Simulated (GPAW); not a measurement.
Entries from a set of simulations; values are calculated unless marked as measured.

**OH/Ir(111) in an electric field**

The cell holds 6 atoms: 4 Ir, 1 O and 1 H. Cell: a = 2.715 Å, b = 2.715 Å, c = 22.983 Å, α = 90.0°, β = 90.0°, γ = 60.0°. Vacuum lies along c.

```
Ir O H
1.0
     2.71529    0.00000    0.00000
     1.35765    2.35151    0.00000
     0.00000    0.00000   22.98285
Ir O H
4 1 1
Direct
  0.00000 0.00000 0.30457
  0.33333 0.33333 0.40104
  0.66667 0.66667 0.49812
  0.00000 0.00000 0.59233
  0.66667 0.66667 0.66701
  0.66667 0.66667 0.70978
```

```
method                                         : GPAW, PAW setups; slab in vacuum (and 2 further levels or steps)
program                                        : GPAW 26.7.0
settings of one run                            : mode pw, cutoff 500 eV, PBE, k mesh (13, 13), fermi-dirac smearing, smearing width 0.1 eV, nbands 160, dipole on, probe 4.8 Å
cost                                           : 9 runs, 2.1 h in all on 1 thread of Arm Neoverse V1, shared host (the runs of this entry)
notes                                          : This run has no spin polarisation, although Ir can carry a moment. The in-plane lattice was kept as typed, which isn’t the functional’s own and leaves some strain; spin-orbit coupling and temperature are left out.
work function, upper and lower face            : 2.701 and 5.574 eV
dipole along the normal                        : 0.101 e Å
induced dipole per field                       : 0.406 e Å per V/Å
out-of-plane polarisability per area, α/(ε0 A) : 11.5 Å
```

The field induces 0.406 e Å per V/Å, a polarisable thickness α/(ε0 A) of 11.5 Å beside 9.31 Å between the outermost nuclei. A perfect conductor would give the distance between its two image planes; a dielectric of thickness t gives t(1 - 1/ε). The two faces differ by 2.9 eV, the step that the slab's dipole makes (e p/(ε0 A) gives 2.9 eV), so the dipole layer is needed.

[Logs are printed without paths, hosts, clocks, repeated set-up lines and the standing remarks that a program may print on its own settings, such as how far it seeks lower states.]

[Hosts, paths, dates, database ids (printed as entryN), source tags and the programs' standing remarks are cut or masked in the printed files.]
